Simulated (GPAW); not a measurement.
# Cutoff, mesh and smearing for O/Mg(0001)

Aim: the settings at which the work function of O/Mg(0001) stops moving.

Program: GPAW 26.7.0. Level of theory: GPAW, PAW setups; slab in vacuum. Results are calculated unless marked as measured.

**1. Set-up**

The cell holds 5 atoms: 4 Mg and 1 O. Cell: a = 3.210 Å, b = 3.210 Å, c = 22.874 Å, α = 90.0°, β = 90.0°, γ = 60.0°. Vacuum lies along c.

**2. Relaxing the atoms**

The atoms are relaxed first, since the surface dipole, and with it the work function, follows the positions of the outer layers. The lowest 2 atoms are held at bulk positions and keep their forces.

run.py reads:

```python
import json
import numpy as np
from ase import Atoms
from ase.constraints import FixAtoms
from ase.optimize import BFGS
from gpaw import GPAW, PW

slab = Atoms(
    ['Mg', 'Mg', 'Mg', 'Mg', 'O'],
    positions=[
        [3.21000, 1.85329, 7.00000],
        [0.00000, 0.00000, 9.60652],
        [3.21000, 1.85329, 12.21304],
        [0.00000, 0.00000, 14.81956],
        [1.60500, 0.92665, 15.87367]],
    cell=[[3.21, 0.0, 0.0], [1.605, 2.77994, 0.0], [0.0, 0.0, 22.87367]],
    pbc=[True, True, False])

slab.calc = GPAW(mode=PW(500), xc='PBE', kpts={'size': (11, 11, 1), 'gamma': True},
                 occupations={'name': 'fermi-dirac', 'width': 0.1}, nbands='140%',
                 convergence={'density': 0.0001}, maxiter=200,
                 poissonsolver={'dipolelayer': 'xy'},
                 symmetry={'tolerance': 1e-3, 'extra_ids': [1, 1, 0, 0, 0]}, txt='slab.txt')
result = {}
slab.set_constraint(FixAtoms([0, 1]))
path = []
opt = BFGS(slab, maxstep=0.2)
opt.attach(lambda: path.append((slab.get_potential_energy(), slab.positions.tolist(), slab.get_forces().tolist())))
result['relaxed'] = bool(opt.run(fmax=0.05, steps=30))
result['path'] = path
energy = slab.get_potential_energy()
fermi = slab.calc.get_fermi_level()
v = slab.calc.get_electrostatic_potential().mean((0, 1)) - fermi
n = slab.calc.get_pseudo_density().mean((0, 1))
L = slab.cell[2, 2]
z = np.arange(len(v)) * L / len(v)
low, high = slab.positions[:, 2].min(), slab.positions[:, 2].max()
below, above = np.interp([low - 4.8, high + 4.8], z, v)
slopes = [np.interp(x, z, np.gradient(v, z)) for x in (low - 4.8, high + 4.8)]
eps = np.array([[slab.calc.get_eigenvalues(k, s) for k in range(len(slab.calc.get_ibz_k_points()))]
                for s in range(slab.calc.get_number_of_spins())]) - fermi
top, bottom = eps[eps < 0].max(), eps[eps > 0].min()
dipole = slab.get_dipole_moment()[2]
print(f'energy {energy:.4f} eV, Fermi level {fermi:.4f} eV, dipole {dipole:.5f} e A')
print(f'potential 4.8 A off the faces, from the Fermi level: lower {below:.4f} eV, upper {above:.4f} eV')
print(f'slope of the potential there: lower {slopes[0]:.5f}, upper {slopes[1]:.5f} eV/A')
print(f'nearest levels on the mesh: {top:.4f} and {bottom:.4f} eV')
print('magnetic moment', round(slab.get_magnetic_moment(), 3))
result.update(energy=energy, fermi=fermi, dipole=dipole, below=below, above=above, slopes=slopes, edges=[top, bottom],
              z=z.tolist(), v=v.tolist(), n=n.tolist(), positions=slab.positions.tolist(),
              forces=slab.get_forces(apply_constraint=False).tolist(), moments=slab.get_magnetic_moments().tolist())
json.dump(result, open('result.json', 'w'))
```

Launch:

```sh
$ OMP_NUM_THREADS=1 OPENBLAS_NUM_THREADS=1 python run.py
```

The log of the run:

```text
Step          Energy          fmax
BFGS:    0      -13.033983        3.954356
BFGS:    1      -13.442707        3.706163
BFGS:    2      -14.590545        2.134758
BFGS:    3      -15.073213        0.468758
BFGS:    4      -15.098400        0.092374
BFGS:    5      -15.098738        0.053751
BFGS:    6      -15.098869        0.064734
BFGS:    7      -15.099474        0.094865
BFGS:    8      -15.100451        0.113107
BFGS:    9      -15.101925        0.097432
BFGS:   10      -15.102571        0.046520
energy -15.0779 eV, Fermi level -0.2044 eV, dipole 0.01555 e A
potential 4.8 A off the faces, from the Fermi level: lower 3.7702 eV, upper 3.4660 eV
slope of the potential there: lower -0.00102, upper 0.00141 eV/A
nearest levels on the mesh: -0.0569 and 0.0553 eV
magnetic moment 0.0
```

Run time: 5.8 min. Hardware: 1 thread of Intel Xeon 6975P-C (Granite Rapids), shared host; peak memory 0.25 GiB.

The steps of the relaxation:

```
step  energy less that of the first step (eV)  largest force (eV/Å)
   1                                   0.0000                3.9544
   2                                  -0.4134                3.7062
   3                                  -1.5776                2.1348
   4                                  -2.0626                0.4688
   5                                  -2.0881                0.0924
   6                                  -2.0885                0.0538
   7                                  -2.0886                0.0647
   8                                  -2.0893                0.0949
   9                                  -2.0903                0.1131
  10                                  -2.0918                0.0974
  11                                  -2.0924                0.0465
```

The atoms that moved most (Å):

```
atom     dx     dy      dz  length
 Mg4  0.000  0.000   0.594   0.594
  O5  0.000  0.000  -0.431   0.431
 Mg3  0.000  0.000  -0.057   0.057
```

The relaxed structure:

```cif
data_structure
_symmetry_space_group_name_H-M 'P 1'
_symmetry_Int_Tables_number 1
_cell_length_a 3.2100
_cell_length_b 3.2100
_cell_length_c 22.8737
_cell_angle_alpha 90.000
_cell_angle_beta 90.000
_cell_angle_gamma 60.000
_cell_volume 204.12
loop_
_atom_site_label
_atom_site_type_symbol
_atom_site_fract_x
_atom_site_fract_y
_atom_site_fract_z
_atom_site_occupancy
Mg1 Mg 0.66667 0.66667 0.30603 1
Mg2 Mg 0.00000 0.00000 0.41998 1
Mg3 Mg 0.66667 0.66667 0.53143 1
Mg4 Mg 0.00000 0.00000 0.67385 1
O5 O 0.33333 0.33333 0.67511 1
```

Numbers from this step:

- dipole along the normal: 0.01555 e·Å
- levels nearest the Fermi level on the mesh: -0.05686, 0.05526 eV from the Fermi level
- upper work function: 3.466 eV
- lower work function: 3.770 eV

The electrostatic potential energy of an electron (without an applied field's), less the Fermi level, planar mean oscillates, so the rows of the table below give means over windows of 1 Å about each position, cut where the curve ends. Its maxima inside the range that stand out by 2 % of the span (Å: eV): 8.3: 1.02, 10.9: 0.848, 13.9: 2.45. Its minima: 7.0: -9.87, 9.6: -9.78, 12.2: -9.86, 15.4: -18.3.

The electrostatic potential energy of an electron (without an applied field's), less the Fermi level, planar mean by z; means over each step:

```
z (Å)  electrostatic potential energy of an electron (without an applied field's), less the Fermi level, planar mean (eV)
    0                                                                                                                3.71
    1                                                                                                                3.77
    2                                                                                                                3.77
    3                                                                                                                3.77
    4                                                                                                                3.71
    5                                                                                                                3.24
    6                                                                                                              -0.127
    7                                                                                                               -7.70
    8                                                                                                              -0.441
    9                                                                                                               -3.54
   10                                                                                                               -5.64
   11                                                                                                             0.00416
   12                                                                                                               -7.34
   13                                                                                                               -1.41
   14                                                                                                                2.07
   15                                                                                                               -7.82
   16                                                                                                               -5.03
   17                                                                                                                2.92
   18                                                                                                                3.42
   19                                                                                                                3.46
   20                                                                                                                3.47
   21                                                                                                                3.47
   22                                                                                                                3.47
```

The pseudo valence density, planar mean oscillates, so the rows of the table below give means over windows of 2.67 Å about each position, cut where the curve ends. Its maxima inside the range that stand out by 2 % of the span (Å: e/Å³): 7.1: 1.52, 9.5: 1.48, 12.2: 1.53, 15.4: 2.32. Its minima: 8.4: 0.0878, 10.9: 0.0915, 13.7: 0.0390.

Table of pseudo valence density, planar mean by z; means over each step:

```
z (Å)  pseudo valence density, planar mean (e/Å³)
 1.33                                      1.2e-5
 4.00                                     0.00403
 6.67                                       0.406
 9.34                                       0.423
12.02                                       0.418
14.68                                       0.640
17.36                                      0.0409
20.02                                      2.9e-5
```

The relaxation lowered the energy of the cell by 2.09 eV (energies extrapolated to zero smearing; the optimiser's log prints free energies). The largest force left on a free atom is 0.047 eV/Å.

**3. The slab's potential**

The work function is the vacuum plateau of the electrostatic potential less the Fermi level; a dipole layer lets the two faces have plateaus of their own.

Changes to run.py since step 2:

```diff
@@ -3,4 +3,2 @@
 from ase import Atoms
-from ase.constraints import FixAtoms
-from ase.optimize import BFGS
 from gpaw import GPAW, PW
@@ -12,5 +10,5 @@
         [0.00000, 0.00000, 9.60652],
-        [3.21000, 1.85329, 12.21304],
-        [0.00000, 0.00000, 14.81956],
-        [1.60500, 0.92665, 15.87367]],
+        [3.21000, 1.85329, 12.15579],
+        [-0.00000, -0.00000, 15.41341],
+        [1.60500, 0.92665, 15.44223]],
     cell=[[3.21, 0.0, 0.0], [1.605, 2.77994, 0.0], [0.0, 0.0, 22.87367]],
@@ -20,12 +18,6 @@
                  occupations={'name': 'fermi-dirac', 'width': 0.1}, nbands='140%',
-                 convergence={'density': 0.0001}, maxiter=200,
+                 convergence={'density': 1e-05}, maxiter=200,
                  poissonsolver={'dipolelayer': 'xy'},
-                 symmetry={'tolerance': 1e-3, 'extra_ids': [1, 1, 0, 0, 0]}, txt='slab.txt')
+                 symmetry={'tolerance': 1e-3}, txt='slab.txt')
 result = {}
-slab.set_constraint(FixAtoms([0, 1]))
-path = []
-opt = BFGS(slab, maxstep=0.2)
-opt.attach(lambda: path.append((slab.get_potential_energy(), slab.positions.tolist(), slab.get_forces().tolist())))
-result['relaxed'] = bool(opt.run(fmax=0.05, steps=30))
-result['path'] = path
 energy = slab.get_potential_energy()
```

The log of the run:

```text
energy -15.0779 eV, Fermi level -0.2044 eV, dipole 0.01555 e A
potential 4.8 A off the faces, from the Fermi level: lower 3.7699 eV, upper 3.4661 eV
slope of the potential there: lower -0.00101, upper 0.00141 eV/A
nearest levels on the mesh: -0.0569 and 0.0553 eV
magnetic moment 0.0
```

Run time: 59 s. Hardware: 1 thread; peak memory 0.25 GiB.

Numbers from this step:

- levels nearest the Fermi level on the mesh: -0.05687, 0.05526 eV from the Fermi level

The electrostatic potential energy of an electron (without an applied field's), less the Fermi level, planar mean oscillates, so the rows of the table below give means over windows of 1 Å about each position, cut where the curve ends. Its maxima inside the range that stand out by 2 % of the span (Å: eV): 8.3: 1.02, 10.9: 0.848, 13.9: 2.45. Its minima: 7.0: -9.87, 9.6: -9.78, 12.2: -9.86, 15.4: -18.3.

Table of electrostatic potential energy of an electron (without an applied field's), less the Fermi level, planar mean by z; means over each step:

z (Å), electrostatic potential energy of an electron (without an applied field's), less the Fermi level, planar mean (eV) and a bar from the least value:
```
        0        3.7 ##############################
        1        3.8 ##############################
        2        3.8 ##############################
        3        3.8 ##############################
        4        3.7 ##############################
        5        3.2 #############################
        6       -0.1 ####################
        7       -7.7 
        8       -0.4 ###################
        9       -3.5 ###########
       10       -5.6 ######
       11        0.0 ####################
       12       -7.3 #
       13       -1.4 #################
       14        2.1 ##########################
       15       -7.8 
       16       -5.0 #######
       17        2.9 ############################
       18        3.4 #############################
       19        3.5 #############################
       20        3.5 #############################
       21        3.5 #############################
       22        3.5 #############################
```

The pseudo valence density, planar mean oscillates, so the rows of the table below give means over windows of 2.67 Å about each position, cut where the curve ends. Its maxima inside the range that stand out by 2 % of the span (Å: e/Å³): 7.1: 1.52, 9.5: 1.48, 12.2: 1.53, 15.4: 2.32. Its minima: 8.4: 0.0878, 10.9: 0.0915, 13.7: 0.0390.

The pseudo valence density, planar mean by z; means over each step:

(Unchanged from step 2.)

Force by atom:

```
atom  x (eV/Å)  y (eV/Å)  z (eV/Å)    size
 Mg1    0.0000    0.0000   -0.0126  0.0126
 Mg2    0.0000    0.0000   -0.0612  0.0612
 Mg3    0.0000    0.0000    0.0469  0.0469
 Mg4    0.0000    0.0000   -0.0265  0.0265
  O5    0.0000    0.0000    0.0446  0.0446
```

The potential is flat to 0.001 eV/Å where it is read, so the vacuum is wide enough.

**4. Cutoff 200**

The cutoff limits how sharply the smooth valence waves can vary, which tells mostly near the atoms.

Changes to run.py since step 3:

```diff
@@ -16,3 +16,3 @@
 
-slab.calc = GPAW(mode=PW(500), xc='PBE', kpts={'size': (11, 11, 1), 'gamma': True},
+slab.calc = GPAW(mode=PW(200), xc='PBE', kpts={'size': (11, 11, 1), 'gamma': True},
                  occupations={'name': 'fermi-dirac', 'width': 0.1}, nbands='140%',
```

The log of the run:

```text
energy 9.4671 eV, Fermi level -0.2226 eV, dipole 0.00039 e A
potential 4.8 A off the faces, from the Fermi level: lower 3.7618 eV, upper 3.8468 eV
slope of the potential there: lower -0.00031, upper 0.01744 eV/A
nearest levels on the mesh: -0.0515 and 0.0455 eV
magnetic moment 0.0
```

The job ended after 15 s (1 thread; peak memory 0.15 GiB).

The run finished. A setting was moved off its sound value on purpose, so it serves as a test and not as the result.

The fault put into the input: a cutoff under that of the base run: the energy of the cell lies 25 eV from the base value (ecut = 200).

The two runs compared:

```
                quantity  this run  sound run  difference
upper work function (eV)    3.8468     3.4661       0.381
lower work function (eV)    3.7618     3.7699    -0.00813
```

One result that differs is the upper work function, 3.85 eV against 3.47 eV.

**5. Cutoff 300**

The cutoff limits how sharply the smooth valence waves can vary, which tells mostly near the atoms.

Changes to run.py since step 4:

```diff
@@ -16,3 +16,3 @@
 
-slab.calc = GPAW(mode=PW(200), xc='PBE', kpts={'size': (11, 11, 1), 'gamma': True},
+slab.calc = GPAW(mode=PW(300), xc='PBE', kpts={'size': (11, 11, 1), 'gamma': True},
                  occupations={'name': 'fermi-dirac', 'width': 0.1}, nbands='140%',
```

The log of the run:

```text
energy -7.5030 eV, Fermi level -0.2161 eV, dipole 0.00898 e A
potential 4.8 A off the faces, from the Fermi level: lower 3.7751 eV, upper 3.5800 eV
slope of the potential there: lower -0.00533, upper 0.00588 eV/A
nearest levels on the mesh: -0.0537 and 0.0499 eV
magnetic moment 0.0
```

Run time: 23 s. Hardware: 1 thread; peak memory 0.18 GiB.

The run finished. A setting was moved off its sound value on purpose, so it serves as a test and not as the result.

The fault put into the input: a cutoff under that of the base run: the energy of the cell lies 7.6 eV from the base value (ecut = 300).

Side by side:

```
                     quantity   this run  sound run  difference
dipole along the normal (e·Å)  0.0089844   0.015554    -0.00657
     upper work function (eV)     3.5800     3.4661       0.114
     lower work function (eV)     3.7751     3.7699     0.00518
```

One result that differs is the upper work function, 3.58 eV against 3.47 eV.

(Part 1 of 3 ends here.)

[Logs are printed without paths, hosts, clocks, repeated set-up lines and the standing remarks that a program may print on its own settings, such as how far it seeks lower states.]

[Hosts, paths, dates, database ids (printed as entryN), source tags and the programs' standing remarks are cut or masked in the printed files.]
